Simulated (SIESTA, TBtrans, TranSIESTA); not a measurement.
# Green-function transport: 1 layer of Al in Au(111), on the host's in-plane sites, first of a series, part 2 of 4

Aim: the trend of the conductance over a series that starts from 1 layer of Al in Au(111), on the host's in-plane sites. The current runs along the third cell vector; the first and last atoms are layers of the leads.

SIESTA 5.4.2, TranSIESTA 5.4.2 and TBtrans 5.4.2; PBE, numerical atomic orbitals (DZP), PseudoDojo norm-conserving files converted to PSML; Green functions with half-infinite leads (the session's first sound run).

So far. Step 2 (The electrode): SIESTA lists orbital radii in bohr. The longest on the lead's atoms, 6.13 bohr, is 3.24 Å, so two such orbitals overlap up to 6.49 Å; the nearest atoms of layers two apart are 9.78 Å apart. The projectors of the pseudopotentials let the Hamiltonian reach a little farther than the overlap. Step 3 (The junction at zero bias, 15 atoms, case layers 1): The open region is not held to a fixed charge; it ends 0.0011 electron over neutrality, which is small.

## (4) Transmission at zero bias, 15 atoms, case layers 1

This step: PBE, numerical atomic orbitals (DZP), PseudoDojo norm-conserving files converted to PSML; open system by non-equilibrium Green functions (TBtrans 5.4.2).

T(E) comes from the Green function of the saved Hamiltonian with both leads attached, energy by energy.

Input file TBT.fdf:

```
TS.Voltage 0 eV
%block TBT.k
  18 0 0 0.0
  0 18 0 0.0
  0 0 1 0.0
%endblock TBT.k
%block TBT.Contour.line
  from -1.02 eV to 1.02 eV
  delta 0.04 eV
  method mid-rule
%endblock TBT.Contour.line
TBT.T.Bulk true
TBT.DOS.Gf true
TBT.T.Eig 0
TBT.Elecs.Eta 0.0001 eV
%include DEV.fdf
```

Run with:

```console
$ OMP_NUM_THREADS=1 mpirun -n 4 tbtrans TBT.fdf > s0.tbt0.out
```

What it wrote:

```text
[set-up: chosen lines alone; mixer, timer, moment and ruler lines and repeats of a warning are left out throughout]
                           *  WELCOME TO TBtrans  *
reinit: Reading from file TBT.fdf
reinit: System Label: DEV
tbt: Number of transport k-points = 164
tbt: Electronic temperature (reference)             =  300.0000 K
tbt: No applied bias
tbt:           >> Electrodes <<
tbt: >> Left
tbt:   Chemical shift                               =    0.000000 eV
tbt:   Electronic temperature                       =  300.000000 K
tbt:   Electrode self-energy imaginary Eta          =  0.1000E-03 eV
tbt: >> Right
tbt:   Chemical shift                               =    0.000000 eV
tbt:   Electronic temperature                       =  300.000000 K
tbt:   Electrode self-energy imaginary Eta          =  0.1000E-03 eV
ts:              >> TBtrans contour <<
 Left principal cell is perfect!
 Right principal cell is perfect!
Region (9): [A]-device
  [ 4 -- 12 ]
  [ 1 -- 3 ]
  [ 4 -- 5 ]
  [ 13 -- 15 ]
  [ 11 -- 12 ]
Region (5): [TRI] device region
tbt: [memory] sum of electrode and sparse: 4.102 MB
tbt: Estimated file size of DEV.TBT.nc: 9.008 MB
[...]
Currents (ensure entire Fermi function window):
Left -> Right, V [V] / I [A]:  0.00000     V /  0.00000     A
Left -> Right, V [V] / P [W]:  0.00000     V /  0.00000     W
```

Wall time 54 s (4 MPI ranks of Arm Neoverse V1, shared host); peak memory 0.19 GiB.

Numbers from this step:

| Quantity | Value |
| --- | --- |
| transmission at the Fermi level | 0.7088 |
| open channels of the lead | 0.8053 |
| conductance | 0.7086 G₀ |
| conductance per area | 7.29e14 S/m² |

One spin. The transmission by energy, zero at the Fermi level:

```
energy (eV)  transmission
     -1.000         0.594
     -0.960         0.594
     -0.880         0.594
     -0.840         0.594
     -0.800         0.594
     -0.720         0.594
     -0.680         0.589
     -0.640         0.580
     -0.560         0.583
     -0.520         0.584
     -0.440         0.588
     -0.400         0.592
     -0.360         0.630
     -0.280         0.700
     -0.240         0.706
     -0.200         0.708
     -0.120         0.710
     -0.080         0.710
     -0.040         0.710
      0.000         0.709
      0.040         0.708
      0.080         0.707
      0.120         0.706
      0.200         0.704
      0.240         0.703
      0.280         0.701
      0.360         0.696
      0.400         0.692
      0.440         0.688
      0.520         0.689
      0.560         0.703
      0.640         0.722
      0.680         0.723
      0.720         0.736
      0.800         0.742
      0.840         0.742
      0.880         0.741
      0.960         0.739
      1.000         0.737
```

At the mean Fermi level; k in fractions of b1, b2. Transmission by k, the first 40 of 164 rows:

```
      k1         k2    weight         t
 -0.4444   6.24e-17  0.006173    0.7674
 -0.3889  -1.18e-17  0.006173    0.8483
 -0.3333   4.86e-17  0.006173    0.8803
 -0.2778   3.11e-17  0.006173    0.9277
 -0.2222   3.12e-17  0.006173    0.9313
 -0.1667   2.43e-17  0.006173    0.8729
 -0.1111   1.56e-17  0.006173    0.6375
-0.05556   7.80e-18  0.006173   1.87e-9
       0          0  0.003086  9.02e-11
     0.5  -2.33e-17  0.003086    0.9754
 -0.4444    0.05556  0.006173    0.9424
 -0.3889    0.05556  0.006173    0.9841
 -0.3333    0.05556  0.006173    0.8578
 -0.2778    0.05556  0.006173    0.9107
 -0.2222    0.05556  0.006173    0.9371
 -0.1667    0.05556  0.006173      0.92
 -0.1111    0.05556  0.006173    0.8233
-0.05556    0.05556  0.006173    0.4979
       0    0.05556  0.006173   1.87e-9
 0.05556    0.05556  0.006173   1.87e-9
  0.1111    0.05556  0.006173    0.4979
  0.1667    0.05556  0.006173    0.8233
  0.2222    0.05556  0.006173      0.92
  0.2778    0.05556  0.006173    0.9371
  0.3333    0.05556  0.006173    0.9108
  0.3889    0.05556  0.006173    0.8578
  0.4444    0.05556  0.006173     0.984
     0.5    0.05556  0.006173    0.9423
 -0.4444     0.1111  0.006173  1.75e-12
 -0.3889     0.1111  0.006173    0.6904
 -0.3333     0.1111  0.006173    0.9191
 -0.2778     0.1111  0.006173    0.8945
 -0.2222     0.1111  0.006173      0.93
 -0.1667     0.1111  0.006173    0.9409
 -0.1111     0.1111  0.006173    0.9142
-0.05556     0.1111  0.006173    0.8233
       0     0.1111  0.006173    0.6375
 0.05556     0.1111  0.006173    0.4979
  0.1111     0.1111  0.006173    0.6375
  0.1667     0.1111  0.006173    0.8233
```

Mulliken DOS an atom, one spin over height of the atomic layer and energy from the Fermi level.

Ten even steps from '0' (0.070 states/eV) to '9' (0.262 states/eV), each cell a mean:
```
421412333
431513433
531513454
431413456
431413356
321312223
220302222
221312223
321312223
321412323
321412323
431413333
432423444
643434667
655655678
211111222
379597311
110101111
210101112
220002223
330003333
540004545
```
Columns: height of the atomic layer (Å) from 8.43 to 27.5; rows upwards: energy from the Fermi level (eV) from -1 to 1.

One spin. Table of open channels of the lead by energy, zero at the Fermi level:

energy (eV), open channels of the lead and a bar from the least value:
```
   -1.000      0.669 
   -0.960      0.669 
   -0.880      0.670 
   -0.840      0.670 
   -0.800      0.670 
   -0.720      0.670 
   -0.680      0.670 
   -0.640      0.670 
   -0.560      0.676 #
   -0.520      0.676 #
   -0.440      0.713 ######
   -0.400      0.713 ######
   -0.360      0.750 ###########
   -0.280      0.824 ####################
   -0.240      0.824 ####################
   -0.200      0.824 ####################
   -0.120      0.805 ##################
   -0.080      0.805 ##################
   -0.040      0.805 ##################
    0.000      0.805 ##################
    0.040      0.805 ##################
    0.080      0.805 ##################
    0.120      0.805 ##################
    0.200      0.805 ##################
    0.240      0.805 ##################
    0.280      0.805 ##################
    0.360      0.805 ##################
    0.400      0.805 ##################
    0.440      0.805 ##################
    0.520      0.805 ##################
    0.560      0.824 ####################
    0.640      0.861 #########################
    0.680      0.896 ##############################
    0.720      0.879 ############################
    0.800      0.879 ############################
    0.840      0.879 ############################
    0.880      0.879 ############################
    0.960      0.879 ############################
    1.000      0.879 ############################
```

One spin; device region. Table of density of states, device by energy, zero at the Fermi level; read off at these points:

```
energy (eV)  density of states, device (states/eV)
     -1.000                                   1.30
     -0.920                                   1.09
     -0.880                                   1.05
     -0.800                                  0.981
     -0.720                                  0.899
     -0.640                                  0.894
     -0.600                                  0.841
     -0.520                                   2.57
     -0.440                                  0.903
     -0.360                                   1.51
     -0.320                                   1.91
     -0.240                                   1.55
     -0.160                                   1.33
     -0.120                                   1.27
     -0.040                                   1.19
      0.000                                   1.16
      0.040                                   1.14
      0.120                                   1.11
      0.160                                   1.09
      0.240                                   1.05
      0.320                                   1.03
      0.360                                   1.02
      0.440                                  0.998
      0.520                                   1.05
      0.600                                   1.32
      0.640                                   1.27
      0.720                                   1.39
      0.800                                   1.30
      0.880                                   1.24
      0.920                                   1.21
      1.000                                   1.18
```

The conductance is 0.709 G0. By hand: With G0 = 2e²/h = 77.48 µS, G = 0.709 × 77.48 µS = 54.9 µS, a resistance of 18.2 kΩ a cell. Per area that is a resistance of 0.00137 Ω µm², or 0.165 fΩ m² once the contact resistance of the lead's 0.8054 channels (thermal mean) is taken off.

## (5) Self-consistent junction, 0 V, 15 atoms, case layers 2

This step: PBE, numerical atomic orbitals (DZP), PseudoDojo norm-conserving files converted to PSML; open system by non-equilibrium Green functions (TranSIESTA 5.4.2).

System of this step: 2 layers of Al in Au(111), on the host's in-plane sites. The cell holds 15 atoms: 13 Au and 2 Al. Its edges and angles: a = 2.949 Å, b = 2.949 Å, c = 35.677 Å, α = 90.0°, β = 90.0°, γ = 60.0°. Regions: left electrode layer, 3 atoms (3 Au); scattering region, 9 atoms (7 Au and 2 Al); right electrode layer, 3 atoms (3 Au). The structure's axis is c.

Changed here: layers 2.

Input file DEV.fdf:

```
SystemLabel DEV
NumberOfAtoms 15
NumberOfSpecies 2
%block ChemicalSpeciesLabel
  1 79 Au
  2 13 Al
%endblock ChemicalSpeciesLabel
LatticeConstant 1.0 Ang
%block LatticeVectors
  2.948635 0.000000 0.000000
  1.474318 2.553593 0.000000
  0.000000 0.000000 35.676819
%endblock LatticeVectors
AtomicCoordinatesFormat Ang
%block AtomicCoordinatesAndAtomicSpecies
  0.000000 0.000000 1.203775 1
  1.474318 0.851198 3.611326 1
  2.948635 1.702395 6.018877 1
  0.000000 0.000000 8.426427 1
  1.474318 0.851198 10.833978 1
  2.948635 1.702395 13.241528 1
  0.000000 0.000000 15.539969 2
  1.474318 0.851198 17.729300 2
  2.948635 1.702395 20.027740 1
  0.000000 0.000000 22.435291 1
  1.474318 0.851198 24.842842 1
  2.948635 1.702395 27.250392 1
  0.000000 0.000000 29.657943 1
  1.474318 0.851198 32.065493 1
  2.948635 1.702395 34.473044 1
%endblock AtomicCoordinatesAndAtomicSpecies
XC.Functional GGA
XC.Authors PBE
PAO.BasisSize DZP
PAO.EnergyShift 0.01 Ry
PAO.SplitNorm 0.15
Mesh.Cutoff 300 Ry
ElectronicTemperature 300 K
Spin non-polarized
MaxSCFIterations 200
SCF.MustConverge true
SCF.DM.Tolerance 0.002
SCF.H.Tolerance 0.03 eV
TS.SCF.DM.Tolerance 0.0001
TS.SCF.H.Tolerance 2.205e-04 Ry
SCF.Mixer.Method Pulay
SCF.Mixer.Weight 0.05
SCF.Mixer.History 10
WriteMullikenPop 1
%block kgrid.MonkhorstPack
  10 0 0 0.0
  0 10 0 0.0
  0 0 2 0.0
%endblock kgrid.MonkhorstPack
%block TS.Elecs
  Left
  Right
%endblock TS.Elecs
%block TS.Elec.Left
  HS ELEC.TSHS
  DM-init bulk
  chemical-potential Left
  semi-inf-direction -A3
  electrode-position 1
  bulk true
  Eta 0.0001 eV
  Out-of-core true
  tbt.Out-of-core false
%endblock TS.Elec.Left
%block TS.Elec.Right
  HS ELEC.TSHS
  DM-init bulk
  chemical-potential Right
  semi-inf-direction +A3
  electrode-position end -1
  bulk true
  Eta 0.0001 eV
  Out-of-core true
  tbt.Out-of-core false
%endblock TS.Elec.Right
%block TS.ChemPots
  Left
  Right
%endblock TS.ChemPots
%block TS.ChemPot.Left
  mu V/2
  contour.eq
    begin
      C-Left
      T-Left
    end
%endblock TS.ChemPot.Left
%block TS.Contour.C-Left
  part circle
  from -130.0 eV + V/2 to -10 kT + V/2
  points 40
  method g-legendre
%endblock TS.Contour.C-Left
%block TS.Contour.T-Left
  part tail
  from prev to inf
  points 10
  method g-fermi
%endblock TS.Contour.T-Left
%block TS.ChemPot.Right
  mu -V/2
  contour.eq
    begin
      C-Right
      T-Right
    end
%endblock TS.ChemPot.Right
%block TS.Contour.C-Right
  part circle
  from -130.0 eV - V/2 to -10 kT - V/2
  points 40
  method g-legendre
%endblock TS.Contour.C-Right
%block TS.Contour.T-Right
  part tail
  from prev to inf
  points 10
  method g-fermi
%endblock TS.Contour.T-Right
TS.Elecs.Neglect.Principal true
TS.Contours.Eq.Pole 2.5 eV
%block TS.Contours.nEq
  neq
%endblock TS.Contours.nEq
%block TS.Contour.nEq.neq
  part line
  from -|V|/2 - 5 kT to |V|/2 + 5 kT
  delta 0.02 eV
  method mid-rule
%endblock TS.Contour.nEq.neq
Diag.ParallelOverK true
SaveElectrostaticPotential true
DM.UseSaveDM true
SolutionMethod transiesta
TS.Voltage 0 eV
TS.SCF.dQ.Converge false
TS.Contours.nEq.Eta 0.005 eV
```

Run with:

```console
$ OMP_NUM_THREADS=1 mpirun -n 4 siesta DEV.fdf > s1.scf0.out
```

What it wrote:

```text
[...]
initatomlists: Number of atoms, orbitals, and projectors:     15   273   361
siesta: k-grid: Number of k-points = 116
ts: Voltage                                         =    0.0000 Volts
Attempting to read DM, EDM from TSDE file... Failed...
Attempting to read DM from file... Failed...
InitMesh: MESH = 30 x 30 x 384 = 345600
[...]
iscf     Eharris(eV)        E_KS(eV)     FreeEng(eV)     dDmax    Ef(eV) dHmax(eV)
[...]
ts-scf:    9   -59865.498783   -59865.500905   -59865.500905  0.000527 -2.857483  0.007698
[...]
ts-scf:   11   -59865.496101   -59865.500385   -59865.500385  0.000153 -2.857483  0.026502
ts-q:   138.577    56.579     0.423    56.579     0.423  0.166E-02
ts-scf:   12   -59865.506605   -59865.503182   -59865.503182  0.000072 -2.857483  0.001553
[...]
SCF Convergence by DM+H criterion
max |DM_out - DM_in|         :     0.0000720766
max |H_out - H_in|      (eV) :     0.0015526033
     Q(TS) - Q(dev)          :     0.0016644119
SCF cycle converged after 12 iterations
Total charge                  [Q]  :    253.00166
Excess charge                [dQ]  :  1.66441E-03
siesta:         Total =  -52535.874414
siesta:         Fermi =      -2.857483
Job completed
```

Wall time 2 min (4 MPI ranks); peak memory 0.94 GiB.

The open region is not held to a fixed charge; it ends 0.0017 electron over neutrality, which is small.

## (6) T(E) at 0 V, 15 atoms, case layers 2

This step: PBE, numerical atomic orbitals (DZP), PseudoDojo norm-conserving files converted to PSML; open system by non-equilibrium Green functions (TBtrans 5.4.2).

TBT.fdf is that of step 4.

Run with:

```console
$ OMP_NUM_THREADS=1 mpirun -n 4 tbtrans TBT.fdf > s1.tbt0.out
```

What it wrote:

```text
[set-up: chosen lines alone; mixer, timer, moment and ruler lines and repeats of a warning are left out throughout]
                           *  WELCOME TO TBtrans  *
reinit: Reading from file TBT.fdf
reinit: System Label: DEV
tbt: Number of transport k-points = 164
tbt: Electronic temperature (reference)             =  300.0000 K
tbt: No applied bias
tbt:           >> Electrodes <<
tbt: >> Left
tbt:   Chemical shift                               =    0.000000 eV
tbt:   Electronic temperature                       =  300.000000 K
[...]
tbt:   Electronic temperature                       =  300.000000 K
tbt:   Electrode self-energy imaginary Eta          =  0.1000E-03 eV
ts:              >> TBtrans contour <<
 Left principal cell is perfect!
 Right principal cell is perfect!
Region (9): [A]-device
  [ 4 -- 12 ]
  [ 1 -- 3 ]
  [ 4 -- 5 ]
  [ 13 -- 15 ]
  [ 11 -- 12 ]
Region (4): [TRI] device region
tbt: [memory] sum of electrode and sparse: 4.464 MB
tbt: Estimated file size of DEV.TBT.nc: 8.817 MB
[...]
Currents (ensure entire Fermi function window):
Left -> Right, V [V] / I [A]:  0.00000     V /  0.00000     A
Left -> Right, V [V] / P [W]:  0.00000     V /  0.00000     W
```

It took 57 s on 4 MPI ranks; peak memory 0.18 GiB.

One spin. The transmission by energy, zero at the Fermi level:

```
energy (eV)  transmission
     -1.000         0.562
     -0.920         0.564
     -0.800         0.569
     -0.720         0.572
     -0.600         0.579
     -0.520         0.585
     -0.440         0.598
     -0.320         0.652
     -0.240         0.702
     -0.160         0.705
     -0.120         0.706
     -0.040         0.705
      0.000         0.705
      0.040         0.704
      0.160         0.701
      0.240         0.698
      0.320         0.696
      0.440         0.688
      0.520         0.687
      0.600         0.720
      0.720         0.721
      0.760         0.722
      0.800         0.722
      0.920         0.717
      1.000         0.711
```

The conductance is 0.705 G0, 0.57 % under that of the case layers 1. Per area that is a resistance of 0.00138 Ω µm², or 0.173 fΩ m² once the contact resistance of the lead's 0.8054 channels (thermal mean) is taken off.

## (7) Self-consistent junction, 0 V, 15 atoms, case layers 3

This step: PBE, numerical atomic orbitals (DZP), PseudoDojo norm-conserving files converted to PSML; open system by non-equilibrium Green functions (TranSIESTA 5.4.2).

System of this step: 3 layers of Al in Au(111), on the host's in-plane sites. The cell holds 15 atoms: 12 Au and 3 Al. Cell: a = 2.949 Å, b = 2.949 Å, c = 35.459 Å, α = 90.0°, β = 90.0°, γ = 60.0°. Regions: left electrode layer, 3 atoms (3 Au); scattering region, 9 atoms (6 Au and 3 Al); right electrode layer, 3 atoms (3 Au). The structure's axis is c.

Changed here: layers 3.

DEV.fdf: that of step 5 with these lines changed.

```diff
@@ -11,3 +11,3 @@
   1.474318 2.553593 0.000000
-  0.000000 0.000000 35.676819
+  0.000000 0.000000 35.458599
 %endblock LatticeVectors
@@ -23,9 +23,9 @@
   1.474318 0.851198 17.729300 2
-  2.948635 1.702395 20.027740 1
-  0.000000 0.000000 22.435291 1
-  1.474318 0.851198 24.842842 1
-  2.948635 1.702395 27.250392 1
-  0.000000 0.000000 29.657943 1
-  1.474318 0.851198 32.065493 1
-  2.948635 1.702395 34.473044 1
+  2.948635 1.702395 19.918630 2
+  0.000000 0.000000 22.217071 1
+  1.474318 0.851198 24.624622 1
+  2.948635 1.702395 27.032172 1
+  0.000000 0.000000 29.439723 1
+  1.474318 0.851198 31.847274 1
+  2.948635 1.702395 34.254824 1
 %endblock AtomicCoordinatesAndAtomicSpecies
```

Run with:

```console
$ OMP_NUM_THREADS=1 mpirun -n 4 siesta DEV.fdf > s2.scf0.out
```

What it wrote:

```text
[...]
initatomlists: Number of atoms, orbitals, and projectors:     15   267   354
siesta: k-grid: Number of k-points = 116
ts: Voltage                                         =    0.0000 Volts
Attempting to read DM, EDM from TSDE file... Failed...
Attempting to read DM from file... Failed...
InitMesh: MESH = 30 x 30 x 384 = 345600
[...]
iscf     Eharris(eV)        E_KS(eV)     FreeEng(eV)     dDmax    Ef(eV) dHmax(eV)
[...]
ts-scf:   10   -55896.916111   -55896.913291   -55896.913291  0.000259 -2.857631  0.005667
[...]
ts-scf:   12   -55896.914945   -55896.911533   -55896.911533  0.000217 -2.857631  0.005613
ts-q:   122.575    56.579     0.424    56.579     0.424  0.195E-02
ts-scf:   13   -55896.912248   -55896.911845   -55896.911845  0.000030 -2.857631  0.000332
[...]
SCF Convergence by DM+H criterion
max |DM_out - DM_in|         :     0.0000300283
max |H_out - H_in|      (eV) :     0.0003320375
     Q(TS) - Q(dev)          :     0.0019526007
SCF cycle converged after 13 iterations
Total charge                  [Q]  :    237.00195
Excess charge                [dQ]  :  1.95260E-03
siesta:         Total =  -48567.283076
siesta:         Fermi =      -2.857631
Job completed
```

The job ended after 2.4 min (4 MPI ranks; peak memory 0.96 GiB).

The open region is not held to a fixed charge; it ends 0.0019 electron over neutrality, which is small.

[end of part 2 of 4]

[Logs are printed without paths, hosts, clocks, repeated set-up lines and the standing remarks that a program may print on its own settings, such as how far it seeks lower states.]

[Hosts, paths, dates, database ids (printed as entryN), source tags and the programs' standing remarks are cut or masked in the printed files.]

[The hand estimate by Mott's formula is printed only where it lies within 25 % of the full integral.]
